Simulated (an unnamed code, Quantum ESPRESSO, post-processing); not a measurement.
Records of electronic-structure calculations.

```xyz
12
Lattice="5.280 0.000 0.000 2.640 3.734 0.000 0.000 0.000 47.069" Properties=species:S:1:pos:R:3 subject="Ballistic transmission: vacuum gap of 6.0 Å between two K(110) faces" method="plane-wave DFT, PBE, GBRV ultrasoft pseudopotentials (and 3 further levels or steps)" program="Quantum ESPRESSO 7.5, the unnamed code and post-processing" settings_of_one_run="cutoff 40 Ry, smearing, Marzari-Vanderbilt smearing, smearing width 0.01 Ry, SCF threshold 1.00e-7 Ry, gbrv-pbe-1.5 potentials, 6×7×1 k-mesh, mpi ranks 4, pools 2, omp threads 1" notes="The mean rests on 21 distinct points, the heaviest weighing 0.06, and the mesh was not tested, so even the second digit is unsure. The geometry is as built, not relaxed, and the leads are short. Semilocal functionals lack the image potential in a vacuum gap." conductance_from_t_at_the_fermi_level_a_cell="0.359 G₀" conductance_per_area="141 S/μm²" lead_channels_per_spin="0.86" the_same_conductance_by_dft="0.359 G₀"
K     0.000    0.000    0.000
K     2.640    0.000    3.734
K     0.000    0.000    7.467
K     2.640    0.000   11.201
K     0.000    0.000   14.934
K     2.640    0.000   18.668
K     0.000    0.000   24.668
K     2.640    0.000   28.401
K     0.000    0.000   32.135
K     2.640    0.000   35.868
K     0.000    0.000   39.602
K     2.640    0.000   43.335
```

Wall times in the study that this comes from, which may hold more runs than are used here (PBE, K, 12 atoms), on shared hosts:

| program | run | k-mesh | cutoff | hardware | wall time |
| --- | --- | --- | --- | --- | --- |
| unnamed code | SCF and transmission | 6×7×1 | 420 eV | 4 threads of Arm Neoverse V1 | 2.9 min |

Each time is that of one step. Some steps read the files of earlier runs, which need not all be listed here.

[Logs are printed without paths, hosts, clocks, repeated set-up lines and the standing remarks that a program may print on its own settings, such as how far it seeks lower states.]

[Hosts, paths, dates, database ids (printed as entryN), source tags and the programs' standing remarks are cut or masked in the printed files.]

[Maps of the electrostatic potential energy from the unnamed code leave out the sawtooth potential of an applied field or a dipole correction, so their vacuum need not be flat; planar profiles and work functions include it.]
